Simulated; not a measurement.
# CN on Pd(111): change of the work function, part 2 of 5

Wanted: Δφ(θ) for CN/Pd(111), starting from the bridge site.

Plane-wave DFT, RPBE, built-in PAW (the session's first sound run).

So far, work function, upper face (eV): step 2 (the clean slab) 5.10.

In doubt: Bader basins on short bonds can need a finer grid, which would bear on Bader charges.

## Step 3: The covered slab, k-mesh 4×4×1, coverage 0.111 ML

System of this step: CN/Pd(111). The cell holds 38 atoms: 36 Pd, 1 C and 1 N. Its edges and angles: a = 8.252 Å, b = 8.252 Å, c = 27.762 Å, α = 90.0°, β = 90.0°, γ = 60.0°. Vacuum lies along c.

The clean slab as it ended is repeated in the plane and the adsorbate is set on one face; the cell's size fixes the coverage, and the k-mesh shrinks with it to keep the sampling density about even. Adsorbate and upper layers relax, since the dipole depends on the height.

input.yaml

```yaml
crystal:
  lattice:
    - [8.2519361365, 0.0, 0.0]
    - [4.1259680682, 7.1463863246, 0.0]
    - [0.0, 0.0, 27.7620564434]
  atoms:
    - { symbol: Pd, position: [0.0, 0.0, 0.3241834775] }
    - { symbol: Pd, position: [0.1111111111, 0.1111111111, 0.4050813948] }
    - { symbol: Pd, position: [0.2222222222, 0.2222222222, 0.4892895481] }
    - { symbol: Pd, position: [0.0, 0.0, 0.5737862578] }
    - { symbol: Pd, position: [0.0, 0.3333333333, 0.3241834775] }
    - { symbol: Pd, position: [0.1111111111, 0.4444444444, 0.4050813948] }
    - { symbol: Pd, position: [0.2222222222, 0.5555555556, 0.4892895481] }
    - { symbol: Pd, position: [0.0, 0.3333333333, 0.5737862578] }
    - { symbol: Pd, position: [0.0, 0.6666666667, 0.3241834775] }
    - { symbol: Pd, position: [0.1111111111, 0.7777777778, 0.4050813948] }
    - { symbol: Pd, position: [0.2222222222, 0.8888888889, 0.4892895481] }
    - { symbol: Pd, position: [0.0, 0.6666666667, 0.5737862578] }
    - { symbol: Pd, position: [0.3333333333, 0.0, 0.3241834775] }
    - { symbol: Pd, position: [0.4444444444, 0.1111111111, 0.4050813948] }
    - { symbol: Pd, position: [0.5555555556, 0.2222222222, 0.4892895481] }
    - { symbol: Pd, position: [0.3333333333, 0.0, 0.5737862578] }
    - { symbol: Pd, position: [0.3333333333, 0.3333333333, 0.3241834775] }
    - { symbol: Pd, position: [0.4444444444, 0.4444444444, 0.4050813948] }
    - { symbol: Pd, position: [0.5555555556, 0.5555555556, 0.4892895481] }
    - { symbol: Pd, position: [0.3333333333, 0.3333333333, 0.5737862578] }
    - { symbol: Pd, position: [0.3333333333, 0.6666666667, 0.3241834775] }
    - { symbol: Pd, position: [0.4444444444, 0.7777777778, 0.4050813948] }
    - { symbol: Pd, position: [0.5555555556, 0.8888888889, 0.4892895481] }
    - { symbol: Pd, position: [0.3333333333, 0.6666666667, 0.5737862578] }
    - { symbol: Pd, position: [0.6666666667, 0.0, 0.3241834775] }
    - { symbol: Pd, position: [0.7777777778, 0.1111111111, 0.4050813948] }
    - { symbol: Pd, position: [0.8888888889, 0.2222222222, 0.4892895481] }
    - { symbol: Pd, position: [0.6666666667, 0.0, 0.5737862578] }
    - { symbol: Pd, position: [0.6666666667, 0.3333333333, 0.3241834775] }
    - { symbol: Pd, position: [0.7777777778, 0.4444444444, 0.4050813948] }
    - { symbol: Pd, position: [0.8888888889, 0.5555555556, 0.4892895481] }
    - { symbol: Pd, position: [0.6666666667, 0.3333333333, 0.5737862578] }
    - { symbol: Pd, position: [0.6666666667, 0.6666666667, 0.3241834775] }
    - { symbol: Pd, position: [0.7777777778, 0.7777777778, 0.4050813948] }
    - { symbol: Pd, position: [0.8888888889, 0.8888888889, 0.4892895481] }
    - { symbol: Pd, position: [0.6666666667, 0.6666666667, 0.5737862578] }
    - { symbol: C, position: [0.1666666667, 0.0, 0.6333124666] }
    - { symbol: "N", position: [0.1666666667, 0.0, 0.6758165225] }
kpoints:
  mp_grid: { grid: [4, 4, 1] }
hamiltonian:
  xc: rpbe
scf:
  occupations: { method: fermi_dirac, width: 0.1 }
  convergence: { dr2_threshold: 1.0e-08 }
efield:
  axis: 3
  dipole_correction: true
  ramp_position: 0.97
  ramp_width: 0.06
relax:
  f_tol: 0.02
  max_steps: 60
  constraints:
    - { sites: [0, 1, 4, 5, 8, 9, 12, 13, 16, 17, 20, 21, 24, 25, 28, 29, 32, 33] }
output:
  bader: true
  write_potential: true
  write_density: true
  volumetric_format: npy
```

Run with:

```bash
$ dft run input.yaml --threads 4 --pin off --max-ram 12288MiB --backend cpu --events-out ev --progress --plain --runs-dir out
```

Numbers of over 12 decimals in the logs are rounded to 6 here.

What it wrote:

```text
[...]
Crystal: 38 atoms, lattice volume = 1637.171 Å³
Basis set: ecut = 420 eV, 31947 PW (Γ), exchange–correlation on 120×120×384 points (8 copies of the dense FFT grid, shifted against one another)
Bands: 395, of which v1, the nominal top of the filled ones, is band 329 counted from 1 (328 counted from 0)
Symmetry: 2 space group operations
[...]
k-points: 7 of 16 (time reversal used)
[...]
SCF iter   1: F=—  HF=-251930.493487 eV  |F-HF|=—  |Δ(HF+E_count)|=         —  Δρ=9.95e-3  dr2=1.06e1  ethr=1.77e-3  p=-0.387 e·Å  D=-4.28e-2 V/Å  ΔV_dip=1.19 eV  dr2_dipole=9.01e-1  V_vac-E_F(+/−)=6.11/4.92 eV  ⟨swp⟩=7.1  Hψ=11920  notcnv=0  defer=194
[...]
SCF iter  14: F=-251930.181673 eV  HF=-251930.181673 eV  |F-HF|=6.78e-8  |Δ(HF+E_count)|=   8.66e-8  Δρ=3.52e-7  dr2=4.48e-9  ethr=1.52e-12  p=-0.462 e·Å  D=-5.11e-2 V/Å  ΔV_dip=1.42 eV  dr2_dipole=1.18e-11  V_vac-E_F(+/−)=6.48/5.06 eV  ⟨swp⟩=8.0  Hψ=16052  notcnv=0
SCF 1 converged in 14 iterations: F = -251930.181673 eV  dr2 = 4.48e-9
[...]
relax step   1: F+E_penalty+E_count = -251930.18167297 eV  Δ(F+E_penalty+E_count) = +0.000e0 eV  max|allowed force component| = 1.457e0 eV/Å  Δτ_max = 0.0000 Å  (14 SCF iters, accepted)
[...]
SCF iter  12: F=-251930.237256 eV  HF=-251930.237256 eV  |F-HF|=3.38e-8  |Δ(HF+E_count)|=   4.85e-8  Δρ=3.76e-7  dr2=4.55e-9  ethr=1.52e-12  p=-0.459 e·Å  D=-5.07e-2 V/Å  ΔV_dip=1.41 eV  dr2_dipole=2.19e-10  V_vac-E_F(+/−)=6.47/5.06 eV  ⟨swp⟩=8.0  Hψ=15993  notcnv=0
SCF 2 converged in 12 iterations: F = -251930.237256 eV  dr2 = 4.55e-9
relax step   2: F+E_penalty+E_count = -251930.23725558 eV  Δ(F+E_penalty+E_count) = -5.558e-2 eV  max|allowed force component| = 5.745e-1 eV/Å  Δτ_max = 0.0607 Å  (12 SCF iters, accepted)
SCF iter   1: F=—  HF=-251930.307324 eV  |F-HF|=—  |Δ(HF+E_count)|=         —  Δρ=5.65e-3  dr2=2.82e-1  ethr=5.16e-4  p=-0.459 e·Å  D=-5.07e-2 V/Å  ΔV_dip=1.41 eV  dr2_dipole=8.51e-3  V_vac-E_F(+/−)=6.47/5.06 eV  ⟨swp⟩=4.4  Hψ=7220  notcnv=0  defer=264
[...]
SCF iter  12: F=-251930.239853 eV  HF=-251930.239853 eV  |F-HF|=1.49e-8  |Δ(HF+E_count)|=   3.35e-8  Δρ=3.02e-7  dr2=4.07e-9  ethr=1.52e-12  p=-0.445 e·Å  D=-4.92e-2 V/Å  ΔV_dip=1.37 eV  dr2_dipole=1.73e-10  V_vac-E_F(+/−)=6.43/5.06 eV  ⟨swp⟩=8.0  Hψ=15937  notcnv=0
SCF 3 converged in 12 iterations: F = -251930.239853 eV  dr2 = 4.07e-9
relax step   3: F+E_penalty+E_count = -251930.23985300 eV  Δ(F+E_penalty+E_count) = -2.597e-3 eV  max|allowed force component| = 1.276e0 eV/Å  Δτ_max = 0.1949 Å  (12 SCF iters, accepted)
[...]
relax step   4: F+E_penalty+E_count = -251930.27955874 eV  Δ(F+E_penalty+E_count) = -3.971e-2 eV  max|allowed force component| = 4.216e-1 eV/Å  Δτ_max = 0.2000 Å  (12 SCF iters, accepted)
[...]
relax step   5: F+E_penalty+E_count = -251930.32219661 eV  Δ(F+E_penalty+E_count) = -4.264e-2 eV  max|allowed force component| = 6.583e-1 eV/Å  Δτ_max = 0.1973 Å  (12 SCF iters, accepted)
[...]
relax step   6: F+E_penalty+E_count = -251930.36881909 eV  Δ(F+E_penalty+E_count) = -4.662e-2 eV  max|allowed force component| = 3.847e-1 eV/Å  Δτ_max = 0.1903 Å  (12 SCF iters, accepted)
[...]
relax step   7: F+E_penalty+E_count = -251930.38535125 eV  Δ(F+E_penalty+E_count) = -1.653e-2 eV  max|allowed force component| = 2.566e-1 eV/Å  Δτ_max = 0.1945 Å  (13 SCF iters, accepted)
[...]
relax step   8: F+E_penalty+E_count = -251930.39741700 eV  Δ(F+E_penalty+E_count) = -1.207e-2 eV  max|allowed force component| = 2.766e-2 eV/Å  Δτ_max = 0.0559 Å  (11 SCF iters, accepted)
SCF iter   1: F=—  HF=-251930.398356 eV  |F-HF|=—  |Δ(HF+E_count)|=         —  Δρ=9.96e-4  dr2=9.07e-3  ethr=1.56e-5  p=-0.412 e·Å  D=-4.55e-2 V/Å  ΔV_dip=1.26 eV  dr2_dipole=3.42e-5  V_vac-E_F(+/−)=6.32/5.06 eV  ⟨swp⟩=3.3  Hψ=6207  notcnv=0  defer=276
[...]
SCF iter  10: F=-251930.398161 eV  HF=-251930.398161 eV  |F-HF|=2.77e-8  |Δ(HF+E_count)|=   3.53e-8  Δρ=3.59e-7  dr2=4.36e-9  ethr=1.52e-12  p=-0.413 e·Å  D=-4.56e-2 V/Å  ΔV_dip=1.27 eV  dr2_dipole=8.58e-11  V_vac-E_F(+/−)=6.33/5.06 eV  ⟨swp⟩=7.6  Hψ=14630  notcnv=0
SCF 9 converged in 10 iterations: F = -251930.398161 eV  dr2 = 4.36e-9
relax step   9: F+E_penalty+E_count = -251930.39816055 eV  Δ(F+E_penalty+E_count) = -7.435e-4 eV  max|allowed force component| = 3.493e-3 eV/Å  Δτ_max = 0.0153 Å  (10 SCF iters, accepted)
NSCF: frozen V_eff on 7 k-points
[...]
SCF converged after 10 iterations
Free energy (F): -251930.398161 eV
[...]
Internal energy: -251927.974631 eV  (E = F + TS)
E sigma→0 (E₀):  -251929.186396 eV
Entropy (-TS):   -2.423529 eV (-63.777 meV/atom)
Fermi energy:    2.721054 eV
Dipole field:    D = -0.045599 V/Å  (p = -0.412563 e·Å, saw-weighted, corrected)
Work function:   Φ+ = 6.3257 eV   Φ− = 5.0597 eV
[...]
--- Forces (eV/Å), atoms counted from 1 ---
  atom   1  Pd     0.00166101     0.00144927    -0.50543329
  atom   2  Pd     0.00000000    -0.00271047     0.55789007
  atom   3  Pd    -0.00039391     0.00142552     0.00017294
  atom   4  Pd    -0.00146881     0.00096894    -0.00048058
  atom   5  Pd     0.00000000    -0.00137229    -0.50563834
  atom   6  Pd    -0.03243301    -0.00267212     0.51775559
  atom   7  Pd    -0.00001514     0.00028092     0.00007821
  atom   8  Pd    -0.00000000     0.00349320     0.00084122
  atom   9  Pd     0.01948693    -0.01076353    -0.50294227
  atom  10  Pd    -0.01588809     0.02618753     0.51892936
  atom  11  Pd    -0.00000000     0.00094295    -0.00011266
  atom  12  Pd     0.00011097     0.00112294    -0.00035489
  atom  13  Pd    -0.00166101     0.00144927    -0.50543329
  atom  14  Pd    -0.01651407    -0.03061086     0.51788427
  atom  15  Pd    -0.00000000     0.00035297     0.00032938
  atom  16  Pd     0.00146881     0.00096894    -0.00048058
  atom  17  Pd     0.01359647     0.00835001    -0.51978420
  atom  18  Pd     0.00000000    -0.00214918     0.47928008
  atom  19  Pd     0.00001514     0.00028092     0.00007821
  atom  20  Pd     0.00055280     0.00109459     0.00011629
  atom  21  Pd     0.00000000    -0.01516943    -0.51968926
  atom  22  Pd     0.01588809     0.02618753     0.51892936
  atom  23  Pd     0.00003110     0.00009899     0.00075192
  atom  24  Pd    -0.00000000     0.00202215    -0.00069515
  atom  25  Pd    -0.00000000     0.02298278    -0.50284952
  atom  26  Pd     0.01651407    -0.03061086     0.51788427
  atom  27  Pd     0.00039391     0.00142552     0.00017294
  atom  28  Pd    -0.00000000     0.00032786    -0.00056251
  atom  29  Pd    -0.01359647     0.00835001    -0.51978420
  atom  30  Pd     0.03243301    -0.00267212     0.51775559
  atom  31  Pd     0.00000000    -0.00017308     0.00052188
  atom  32  Pd    -0.00055280     0.00109459     0.00011629
  atom  33  Pd    -0.01948693    -0.01076353    -0.50294227
  atom  34  Pd     0.00000000    -0.00178865     0.43655466
  atom  35  Pd    -0.00003110     0.00009899     0.00075192
  atom  36  Pd    -0.00011097     0.00112294    -0.00035489
  atom  37  C     -0.00000000     0.00086275     0.00155171
  atom  38  N      0.00000000    -0.00147715    -0.00081600
  max |Σ_I F_I| component: 8.78e-6 eV/Å
--- Band table (eV; the first three rows and the last of 7) ---
  k-point 0: bands = [... 325 lower, 2.4226, 2.4473, 2.4477, 2.4708, 2.4776, 2.5698, 2.5713, 2.5806, ... 62 higher]
  k-point 1: bands = [... 325 lower, 2.5798, 2.6017, 2.6170, 2.6313, 2.6406, 2.7050, 2.7078, 2.7362, ... 62 higher]
  k-point 2: bands = [... 325 lower, 2.6847, 2.6868, 2.6964, 2.8052, 2.8085, 2.8689, 2.8707, 2.8818, ... 62 higher]
  k-point 6: bands = [... 325 lower, 2.6944, 2.7266, 2.7339, 2.7422, 2.7618, 2.7762, 2.7794, 2.8750, ... 62 higher]
--- Relaxed structure (9 steps of the walk, 9 accepted, 0 SCFs on fresh bases) ---
  F+E_penalty+E_count = -251930.39816055 eV   max|allowed force component| = 3.493e-3 eV/Å
  atoms:
    - { symbol: Pd, position: [1.6666665671840723e-11, 0.0, 0.3241834775] }
    - { symbol: Pd, position: [0.111111, 0.1111111111, 0.4050813948] }
    - { symbol: Pd, position: [0.222289, 0.221626, 0.489522] }
    - { symbol: Pd, position: [-0.00133388, -0.00262554, 0.575786] }
    - { symbol: Pd, position: [1.6666640290097234e-11, 0.3333333333, 0.3241834775] }
    - { symbol: Pd, position: [0.111111, 0.444444, 0.4050813948] }
    - { symbol: Pd, position: [0.222365, 0.555181, 0.488924] }
    - { symbol: Pd, position: [-0.0013561, 0.336046, 0.575730] }
    - { symbol: Pd, position: [-3.333339160249693e-11, 0.666667, 0.3241834775] }
    - { symbol: Pd, position: [0.111111, 0.7777777778, 0.4050813948] }
    - { symbol: Pd, position: [0.222274, 0.888786, 0.489542] }
    - { symbol: Pd, position: [0.000272691, 0.665917, 0.573514] }
    - { symbol: Pd, position: [0.333333, 0, 0.3241834775] }
    - { symbol: Pd, position: [0.444444, 0.111111, 0.4050813948] }
    - { symbol: Pd, position: [0.555784, 0.221765, 0.488920] }
    - { symbol: Pd, position: [0.337293, -0.00262554, 0.575786] }
    - { symbol: Pd, position: [0.333333, 0.333333, 0.3241834775] }
    - { symbol: Pd, position: [0.444444, 0.4444444444, 0.4050813948] }
    - { symbol: Pd, position: [0.555788, 0.555181, 0.488924] }
    - { symbol: Pd, position: [0.334850, 0.333609, 0.573283] }
    - { symbol: Pd, position: [0.333333, 0.666667, 0.3241834775] }
    - { symbol: Pd, position: [0.444444, 0.7777777778, 0.4050813948] }
    - { symbol: Pd, position: [0.555045, 0.888840, 0.489657] }
    - { symbol: Pd, position: [0.334882, 0.663569, 0.573300] }
    - { symbol: Pd, position: [0.666667, 0.0, 0.3241834775] }
    - { symbol: Pd, position: [0.777778, 0.1111111111, 0.4050813948] }
    - { symbol: Pd, position: [0.889418, 0.221626, 0.489522] }
    - { symbol: Pd, position: [0.667135, -0.000936923, 0.573519] }
    - { symbol: Pd, position: [0.666667, 0.333333, 0.3241834775] }
    - { symbol: Pd, position: [0.777778, 0.444444, 0.4050813948] }
    - { symbol: Pd, position: [0.889444, 0.554446, 0.489644] }
    - { symbol: Pd, position: [0.664874, 0.333609, 0.573283] }
    - { symbol: Pd, position: [0.666667, 0.666667, 0.3241834775] }
    - { symbol: Pd, position: [0.777778, 0.7777777778, 0.4050813948] }
    - { symbol: Pd, position: [0.889448, 0.888840, 0.489657] }
    - { symbol: Pd, position: [0.667143, 0.665917, 0.573514] }
    - { symbol: C, position: [0.111512, 0.110310, 0.626298] }
    - { symbol: N, position: [0.111264, 0.110805, 0.669455] }
--- Bader charges: 38 sites ---
  site symbol  charge [e]  shift [e]
     0     Pd     -0.0284     0.0000
     1     Pd      0.0297     0.0000
     2     Pd      0.0217     0.0000
     3     Pd      0.0953     0.0022
     4     Pd     -0.0284     0.0000
     5     Pd      0.0318     0.0000
     6     Pd      0.0258     0.0000
     7     Pd      0.0952     0.0022
     8     Pd     -0.0250     0.0000
     9     Pd      0.0319     0.0000
    10     Pd      0.0218     0.0000
    11     Pd     -0.0146     0.0000
    12     Pd     -0.0284     0.0000
    13     Pd      0.0319     0.0000
    14     Pd      0.0258     0.0000
    15     Pd      0.0953     0.0022
    16     Pd     -0.0291     0.0000
    17     Pd      0.0317     0.0000
    18     Pd      0.0259     0.0000
    19     Pd      0.0037     0.0000
    20     Pd     -0.0291     0.0000
    21     Pd      0.0319     0.0000
    22     Pd      0.0094     0.0000
    23     Pd      0.0037     0.0000
    24     Pd     -0.0251     0.0000
    25     Pd      0.0319     0.0000
    26     Pd      0.0216     0.0000
    27     Pd     -0.0146     0.0000
    28     Pd     -0.0291     0.0000
    29     Pd      0.0318     0.0000
    30     Pd      0.0094     0.0000
    31     Pd      0.0037     0.0000
    32     Pd     -0.0250     0.0000
    33     Pd      0.0259     0.0000
    34     Pd      0.0094     0.0000
    35     Pd     -0.0145     0.0000
    36      C      0.6042     0.0025
    37      N     -1.0591     0.0091
  estimated error of the sums over rays = 3.9e-4 e
```

Elapsed: 34 min, on 4 threads of Arm Neoverse V1, shared host; peak memory 9.6 GiB.

This run has no spin polarisation although its electron count is odd.

Relaxation path:

```tsv
step	energy less that of the first step (eV)	largest force component (eV/Å)
1	0.0000	1.4571
2	-0.0556	0.5745
3	-0.0582	1.2762
4	-0.0979	0.4216
5	-0.1405	0.6583
6	-0.1871	0.3847
7	-0.2037	0.2566
8	-0.2157	0.0277
9	-0.2165	0.0035
```

The run keeps the 2 symmetry operations that it works with, so distortions that break them were not tested.

The atoms that moved most (Å):

```tsv
atom	dx	dy	dz	length
C37	0.000	0.788	-0.195	0.812
N38	0.000	0.792	-0.177	0.811
Pd4	-0.022	-0.019	0.056	0.063
Pd16	0.022	-0.019	0.056	0.063
Pd8	0.000	0.019	0.054	0.057
Pd24	0.000	-0.022	-0.014	0.026
Pd32	-0.014	0.002	-0.014	0.020
Pd20	0.014	0.002	-0.014	0.020
```

Final coordinates:

```xyz
38
Lattice="8.2519 0.0000 0.0000 4.1260 7.1464 0.0000 0.0000 0.0000 27.7621" Properties=species:S:1:pos:R:3
Pd    0.0000    0.0000    9.0000
Pd    1.3753    0.7940   11.2459
Pd    2.7487    1.5838   13.5901
Pd   -0.0218   -0.0188   15.9850
Pd    1.3753    2.3821    9.0000
Pd    2.7506    3.1762   11.2459
Pd    4.1256    3.9675   13.5735
Pd    1.3753    2.4015   15.9835
Pd    2.7506    4.7643    9.0000
Pd    4.1260    5.5583   11.2459
Pd    5.5013    6.3516   13.5907
Pd    2.7498    4.7589   15.9219
Pd    2.7506    0.0000    9.0000
Pd    4.1260    0.7940   11.2459
Pd    5.5013    1.5848   13.5734
Pd    2.7725   -0.0188   15.9850
Pd    4.1260    2.3821    9.0000
Pd    5.5013    3.1762   11.2459
Pd    6.8770    3.9675   13.5735
Pd    4.1396    2.3841   15.9155
Pd    5.5013    4.7643    9.0000
Pd    6.8766    5.5583   11.2459
Pd    8.2475    6.3520   13.5939
Pd    5.5013    4.7421   15.9160
Pd    5.5013    0.0000    9.0000
Pd    6.8766    0.7940   11.2459
Pd    8.2538    1.5838   13.5901
Pd    5.5013   -0.0067   15.9221
Pd    6.8766    2.3821    9.0000
Pd    8.2519    3.1762   11.2459
Pd    9.6273    3.9623   13.5935
Pd    6.8630    2.3841   15.9155
Pd    8.2519    4.7643    9.0000
Pd    9.6273    5.5583   11.2459
Pd   11.0070    6.3520   13.5939
Pd    8.2528    4.7589   15.9219
C     1.3753    0.7883   17.3873
N     1.3753    0.7919   18.5855
```

This step gave:

```
energy at zero smearing        : -251929.1864 eV
work function, upper face      : 6.326 eV
work function, lower face      : 5.060 eV
dipole along the normal        : -0.4126 e·Å
step between the vacuum levels : 1.266 eV
```

Running mean over 2.246 Å of the planar mean; the ramp of the sawtooth is left out. The electron's electrostatic potential energy less the Fermi level by z:

```tsv
z (Å)	electron's electrostatic potential energy less the Fermi level (eV)
3.5	5.06
4.0	5.06
4.5	5.06
5.0	5.06
5.5	5.04
6.0	5.00
6.5	4.85
7.0	4.20
7.5	1.64
8.0	-3.23
8.5	-7.12
9.0	-8.33
9.5	-8.50
10.0	-8.54
10.5	-8.57
11.0	-8.60
11.5	-8.48
12.0	-7.96
12.5	-7.70
13.0	-8.13
13.5	-8.47
14.0	-8.21
14.5	-7.58
15.0	-7.53
15.5	-8.11
16.0	-8.37
16.5	-7.23
17.0	-3.14
17.5	1.48
18.0	3.76
18.5	4.74
19.0	5.34
19.5	5.73
20.0	6.13
20.5	6.29
21.0	6.32
21.5	6.32
22.0	6.33
22.5	6.33
23.0	6.33
23.5	6.33
24.0	6.33
24.5	6.33
```

The relaxation took 9 steps and lowered the energy by 0.22 eV; the largest force on the free atoms ends at 0.0035 eV/Å.

The covered face has 6.33 eV, +1.23 eV against the clean one; the bare back face has moved by -0.00 eV, a measure of how thin the slab is.

[end of part 2 of 5]

[Logs are printed without paths, hosts, clocks, repeated set-up lines and the standing remarks that a program may print on its own settings, such as how far it seeks lower states.]

[Hosts, paths, dates, database ids (printed as entryN), source tags and the programs' standing remarks are cut or masked in the printed files.]

[Maps of the electrostatic potential energy from the program leave out the sawtooth potential of an applied field or a dipole correction, so their vacuum need not be flat; planar profiles and work functions include it.]
